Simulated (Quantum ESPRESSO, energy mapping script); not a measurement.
# MnBr2 monolayer: exchange couplings from total energies

Aim: the exchange couplings of MnBr2 monolayer from the energies of a few collinear orders, and the ordering temperature that they give.

Calculated with Quantum ESPRESSO 7.5; PBEsol with U = 2 eV on Mn d, ortho-atomic projectors; plane waves, U on orthogonalised atomic orbitals unless named otherwise, collinear spin, no spin–orbit coupling.

Most raw output is cut from this account.

## (1) Starting point

The cell holds 3 atoms: 1 Mn and 2 Br. Cell: a = 3.820 Å, b = 3.820 Å, c = 18.095 Å, α = 90.0°, β = 90.0°, γ = 120.0°. It derives from MnBr2. one layer cut from the bulk crystal, unrelaxed, 15 A of vacuum. Vacuum lies along c.

The U corrects the self-interaction that lets semilocal functionals spread d and f electrons too far. Its value here is typed, not computed. These runs use Quantum ESPRESSO.

## (2) Which atoms carry moments

One run in the crystal's own cell, under PBE with U = 3 eV on Mn d, ortho-atomic projectors, Quantum ESPRESSO with GBRV potentials, shows which elements keep a moment. Transition or f elements with 0.3 μB or more enter the spin model; moments induced on other atoms do not.

File pw.in:

```
&control
  calculation = 'scf'
  prefix = 'pw'
  outdir = './tmp/'
  pseudo_dir = './pseudo/'
  verbosity = 'low'
/
&system
  ibrav = 0
  nat = 3
  ntyp = 2
  ecutwfc = 45
  ecutrho = 360
  nbnd = 25
  occupations = 'smearing'
  smearing = 'fd'
  degauss = 0.00367493
  nspin = 2
  starting_magnetization(1) = 0.3000
/
&electrons
  conv_thr = 7.5e-09
  electron_maxstep = 120
  mixing_beta = 0.3
  mixing_mode = 'plain'
/
ATOMIC_SPECIES
  Mn 54.9380 Mn.upf
  Br 79.9040 Br.upf
CELL_PARAMETERS angstrom
  3.81999997 0.00000000 0.00000000
  -1.90999999 3.30821702 0.00000000
  0.00000000 0.00000000 18.09500000
ATOMIC_POSITIONS crystal
  Mn 0.00000000 0.00000000 0.50000000
  Br 0.66666667 0.33333333 0.58552100
  Br 0.33333333 0.66666667 0.41447900
K_POINTS automatic
  7 7 1 0 0 0
HUBBARD {ortho-atomic}
U Mn-3d 3
```

The run is started by

```
$ OMP_NUM_THREADS=1 mpirun -n 8 pw.x -nk 8 -in pw.in > pw.out
```

It took 30 s on 8 MPI ranks of Arm Neoverse N1, shared host; peak memory 1.9 GiB; 3.9 min of CPU time.

Spin moment in the sphere by atom:

```tsv
atom	spin moment in the sphere (μB)
Mn1	4.53
Br2	0.07
Br3	0.07
```

The run ends ferromagnetic; Mn carries the moments.

## (3) Order 1: parallel, cell A of 6 atoms

Each cell gets its own parallel run on the same mesh, so that most of the mesh error cancels in the differences.

The potential files are GBRV's for PBEsol; pw.x takes the functional from them.

File pw.in:

```
&control
  calculation = 'scf'
  prefix = 'pw'
  outdir = './tmp/'
  pseudo_dir = './pseudo/'
  verbosity = 'low'
/
&system
  ibrav = 0
  nat = 6
  ntyp = 2
  ecutwfc = 45
  ecutrho = 360
  nbnd = 46
  occupations = 'smearing'
  smearing = 'fd'
  degauss = 0.00367493
  nspin = 2
  starting_magnetization(1) = 0.3000
/
&electrons
  conv_thr = 1.5e-08
  electron_maxstep = 120
  mixing_beta = 0.3
  mixing_mode = 'plain'
/
ATOMIC_SPECIES
  Mn 54.9380 Mn.upf
  Br 79.9040 Br.upf
CELL_PARAMETERS angstrom
  3.81999997 0.00000000 0.00000000
  -3.81999998 6.61643404 0.00000000
  0.00000000 0.00000000 18.09500000
ATOMIC_POSITIONS crystal
  Mn 0.00000000 0.00000000 0.50000000
  Mn 0.00000000 0.50000000 0.50000000
  Br 0.66666667 0.16666667 0.58552100
  Br 0.66666667 0.66666667 0.58552100
  Br 0.33333333 0.33333333 0.41447900
  Br 0.33333333 0.83333333 0.41447900
K_POINTS automatic
  8 4 1 0 0 0
HUBBARD {ortho-atomic}
U Mn-3d 2
```

Elapsed: 3.5 min, on 8 MPI ranks; peak memory 4 GiB.

Spin moment in the sphere by atom:

```tsv
atom	spin moment in the sphere (μB)
Mn1	4.50
Mn2	4.50
Br3	0.08
Br4	0.08
Br5	0.08
Br6	0.08
```

The run ends ferromagnetic.

## (4) Compensated +− start in cell A (6 atoms)

This order reverses 4 of the 6 neighbours at 3.82 Å and 4 of the 6 neighbours at 6.62 Å, counted for an average magnetic atom.

Edit pw.in of step 3 so:

```diff
@@ -10,6 +10,6 @@
   nat = 6
-  ntyp = 2
+  ntyp = 3
   ecutwfc = 45
   ecutrho = 360
-  nbnd = 46
+  nbnd = 41
   occupations = 'smearing'
@@ -19,2 +19,3 @@
   starting_magnetization(1) = 0.3000
+  starting_magnetization(2) = -0.3000
 /
@@ -27,3 +28,4 @@
 ATOMIC_SPECIES
-  Mn 54.9380 Mn.upf
+  Mn1 54.9380 Mn.upf
+  Mn2 54.9380 Mn.upf
   Br 79.9040 Br.upf
@@ -34,4 +36,4 @@
 ATOMIC_POSITIONS crystal
-  Mn 0.00000000 0.00000000 0.50000000
-  Mn 0.00000000 0.50000000 0.50000000
+  Mn1 0.00000000 0.00000000 0.50000000
+  Mn2 0.00000000 0.50000000 0.50000000
   Br 0.66666667 0.16666667 0.58552100
@@ -43,2 +45,3 @@
 HUBBARD {ortho-atomic}
-U Mn-3d 2
+U Mn1-3d 2
+U Mn2-3d 2
```

The job ended after 4.1 min (8 MPI ranks; peak memory 3.9 GiB).

Spin moment in the sphere by atom:

```tsv
atom	spin moment in the sphere (μB)
Mn1	4.48
Mn2	-4.48
Br3	0.02
Br4	-0.02
Br5	-0.02
Br6	0.02
```

The run ends antiferromagnetic, 4.39 meV a magnetic atom below the parallel order of its cell.

## (5) Order 3: parallel, cell B of 9 atoms

The parallel order again, as the reference for this cell.

File pw.in:

```
&control
  calculation = 'scf'
  prefix = 'pw'
  outdir = './tmp/'
  pseudo_dir = './pseudo/'
  verbosity = 'low'
/
&system
  ibrav = 0
  nat = 9
  ntyp = 2
  ecutwfc = 45
  ecutrho = 360
  nbnd = 67
  occupations = 'smearing'
  smearing = 'fd'
  degauss = 0.00367493
  nspin = 2
  starting_magnetization(1) = 0.3000
/
&electrons
  conv_thr = 2.2e-08
  electron_maxstep = 120
  mixing_beta = 0.3
  mixing_mode = 'plain'
/
ATOMIC_SPECIES
  Mn 54.9380 Mn.upf
  Br 79.9040 Br.upf
CELL_PARAMETERS angstrom
  -0.00000000 6.61643404 0.00000000
  -5.72999996 9.92465106 0.00000000
  0.00000000 0.00000000 18.09500000
ATOMIC_POSITIONS crystal
  Mn 0.00000000 0.00000000 0.50000000
  Mn 0.00000000 0.33333333 0.50000000
  Mn 0.00000000 0.66666667 0.50000000
  Br 0.66666667 0.66666667 0.58552100
  Br 0.66666667 0.00000000 0.58552100
  Br 0.66666667 0.33333333 0.58552100
  Br 0.33333333 0.00000000 0.41447900
  Br 0.33333333 0.33333333 0.41447900
  Br 0.33333333 0.66666667 0.41447900
K_POINTS automatic
  7 7 1 0 0 0
HUBBARD {ortho-atomic}
U Mn-3d 2
```

Wall time 6.7 min (8 MPI ranks); peak memory 8.1 GiB.

The run ends ferromagnetic. For each magnetic atom its energy differs from the parallel run of the first cell by -0.04 meV, an error that one common reference would have brought in.

## (6) Order 4: uncompensated ++−, cell B of 9 atoms

This order reverses 4 of the 6 neighbours at 3.82 Å and 0 of the 6 neighbours at 6.62 Å, counted for an average magnetic atom.

Edit pw.in of step 5 so:

```diff
@@ -10,6 +10,6 @@
   nat = 9
-  ntyp = 2
+  ntyp = 3
   ecutwfc = 45
   ecutrho = 360
-  nbnd = 67
+  nbnd = 62
   occupations = 'smearing'
@@ -19,2 +19,3 @@
   starting_magnetization(1) = 0.3000
+  starting_magnetization(2) = -0.3000
 /
@@ -27,3 +28,4 @@
 ATOMIC_SPECIES
-  Mn 54.9380 Mn.upf
+  Mn1 54.9380 Mn.upf
+  Mn2 54.9380 Mn.upf
   Br 79.9040 Br.upf
@@ -34,5 +36,5 @@
 ATOMIC_POSITIONS crystal
-  Mn 0.00000000 0.00000000 0.50000000
-  Mn 0.00000000 0.33333333 0.50000000
-  Mn 0.00000000 0.66666667 0.50000000
+  Mn1 0.00000000 0.00000000 0.50000000
+  Mn1 0.00000000 0.33333333 0.50000000
+  Mn2 0.00000000 0.66666667 0.50000000
   Br 0.66666667 0.66666667 0.58552100
@@ -46,2 +48,3 @@
 HUBBARD {ortho-atomic}
-U Mn-3d 2
+U Mn1-3d 2
+U Mn2-3d 2
```

Elapsed: 7.3 min, on 8 MPI ranks; peak memory 8.1 GiB.

The run ends ferrimagnetic, 5.32 meV a magnetic atom below the parallel order of its cell.

## (7) Order 5: parallel, cell C of 9 atoms

This run holds the same structure in another cell (a 6.616 → 3.820 Å, γ 30.0 → 120.0°).

File pw.in:

```
&control
  calculation = 'scf'
  prefix = 'pw'
  outdir = './tmp/'
  pseudo_dir = './pseudo/'
  verbosity = 'low'
/
&system
  ibrav = 0
  nat = 9
  ntyp = 2
  ecutwfc = 45
  ecutrho = 360
  nbnd = 67
  occupations = 'smearing'
  smearing = 'fd'
  degauss = 0.00367493
  nspin = 2
  starting_magnetization(1) = 0.3000
/
&electrons
  conv_thr = 2.2e-08
  electron_maxstep = 120
  mixing_beta = 0.3
  mixing_mode = 'plain'
/
ATOMIC_SPECIES
  Mn 54.9380 Mn.upf
  Br 79.9040 Br.upf
CELL_PARAMETERS angstrom
  3.81999997 0.00000000 0.00000000
  -5.72999996 9.92465106 0.00000000
  0.00000000 0.00000000 18.09500000
ATOMIC_POSITIONS crystal
  Mn 0.00000000 0.00000000 0.50000000
  Mn 0.00000000 0.33333333 0.50000000
  Mn 0.00000000 0.66666667 0.50000000
  Br 0.66666667 0.11111111 0.58552100
  Br 0.66666667 0.44444444 0.58552100
  Br 0.66666667 0.77777778 0.58552100
  Br 0.33333333 0.22222222 0.41447900
  Br 0.33333333 0.55555556 0.41447900
  Br 0.33333333 0.88888889 0.41447900
K_POINTS automatic
  9 3 1 0 0 0
HUBBARD {ortho-atomic}
U Mn-3d 2
```

The run is started by

```
$ OMP_NUM_THREADS=1 mpirun -n 8 pw.x -nk 4 -in pw.in > pw.out
```

Wall time 4.6 min (8 MPI ranks); peak memory 4.1 GiB; 36 min of CPU time.

The run ends ferromagnetic. For each magnetic atom its energy differs from the parallel run of the first cell by -0.04 meV, an error that one common reference would have brought in.

## (8) Order 6: uncompensated ++−, cell C of 9 atoms

This order reverses 2.67 of the 6 neighbours at 3.82 Å and 4 of the 6 neighbours at 6.62 Å, counted for an average magnetic atom.

Edit pw.in of step 7 so:

```diff
@@ -10,6 +10,6 @@
   nat = 9
-  ntyp = 2
+  ntyp = 3
   ecutwfc = 45
   ecutrho = 360
-  nbnd = 67
+  nbnd = 62
   occupations = 'smearing'
@@ -19,2 +19,3 @@
   starting_magnetization(1) = 0.3000
+  starting_magnetization(2) = -0.3000
 /
@@ -27,3 +28,4 @@
 ATOMIC_SPECIES
-  Mn 54.9380 Mn.upf
+  Mn1 54.9380 Mn.upf
+  Mn2 54.9380 Mn.upf
   Br 79.9040 Br.upf
@@ -34,5 +36,5 @@
 ATOMIC_POSITIONS crystal
-  Mn 0.00000000 0.00000000 0.50000000
-  Mn 0.00000000 0.33333333 0.50000000
-  Mn 0.00000000 0.66666667 0.50000000
+  Mn1 0.00000000 0.00000000 0.50000000
+  Mn1 0.00000000 0.33333333 0.50000000
+  Mn2 0.00000000 0.66666667 0.50000000
   Br 0.66666667 0.11111111 0.58552100
@@ -46,2 +48,3 @@
 HUBBARD {ortho-atomic}
-U Mn-3d 2
+U Mn1-3d 2
+U Mn2-3d 2
```

Wall time 5.4 min (8 MPI ranks); peak memory 4.1 GiB.

The run ends ferrimagnetic, 4.05 meV a magnetic atom below the parallel order of its cell.

## (9) From energies to couplings

Each energy difference is a sum of couplings weighted by the pairs that the order reverses. A few near shells are fitted to the differences by least squares. Energies are those extrapolated to zero occupation width, not the free energies F.

Energies from the parallel order of the same cell:

```tsv
order	atoms	energy (meV a magnetic atom)	moments (μB)	moments kept as typed	opposed neighbours at 3.82, 6.62 Å
parallel in cell A	6	0.00	4.50	yes	0, 0
compensated +− in cell A	6	-4.39	4.48	yes	4, 4
parallel in cell B	9	0.00	4.50	yes	0, 0
uncompensated ++− in cell B	9	-5.32	4.48 to 4.49	yes	4, 0
parallel in cell C	9	0.00	4.50	yes	0, 0
uncompensated ++− in cell C	9	-4.05	4.48 to 4.49	yes	2.67, 4
```

Fitted to E = −Σ J e·e over ordered pairs of unit vectors (J > 0 favours parallel moments):

```tsv
pair	distance (Å)	neighbours	J (meV)
Mn–Mn	3.82	6	-0.637
Mn–Mn	6.62	6	0.00343
```

Adding the shell at 7.64 Å gives -0.49, -0.063 and -0.18 meV, an exact solve that tests nothing.

Limits of this fit: it misses the energies by up to 0.68 meV, so no temperature is drawn.

## (10) Results

```yaml
lowest_order_tried: uncompensated ++− in cell B
largest_fitted_value_mn_mn_at_3p82_a: -0.637 meV
```

**Reading.** Of the orders tried, MnBr2 monolayer prefers the order “uncompensated ++− in cell B” under PBEsol+U (2 eV), QE, GBRV, with 4 of 6 neighbours at 3.82 Å and 0 of 6 neighbours at 6.62 Å opposed. The largest fitted coupling is the Mn–Mn pair at 3.82 Å, antiferromagnetic at -0.64 meV, across a ligand at about 90°. The orders also reverse pairs at 7.64 Å, which are not fitted, so the fitted values hold their part too. With 3 differences for 2 couplings the fit misses by 0.68 meV at most, which is not small: farther shells, terms beyond the Heisenberg form or the mesh can cause that. In the fitted orders moments change by up to 0.44 % against the parallel run of the same cell, so their size stays put.

[Logs and program files are shortened in this print: banners, set-up blocks, solver, clock and traceback lines can be left out without a mark of their own.]

[Logs are printed without paths, hosts, clocks, repeated set-up lines and the standing remarks that a program may print on its own settings, such as how far it seeks lower states.]

[Hosts, paths, dates, database ids (printed as entryN), source tags and the programs' standing remarks are cut or masked in the printed files.]

[Where a cell is said to come from a database of computed structures, the database is the Materials Project.]
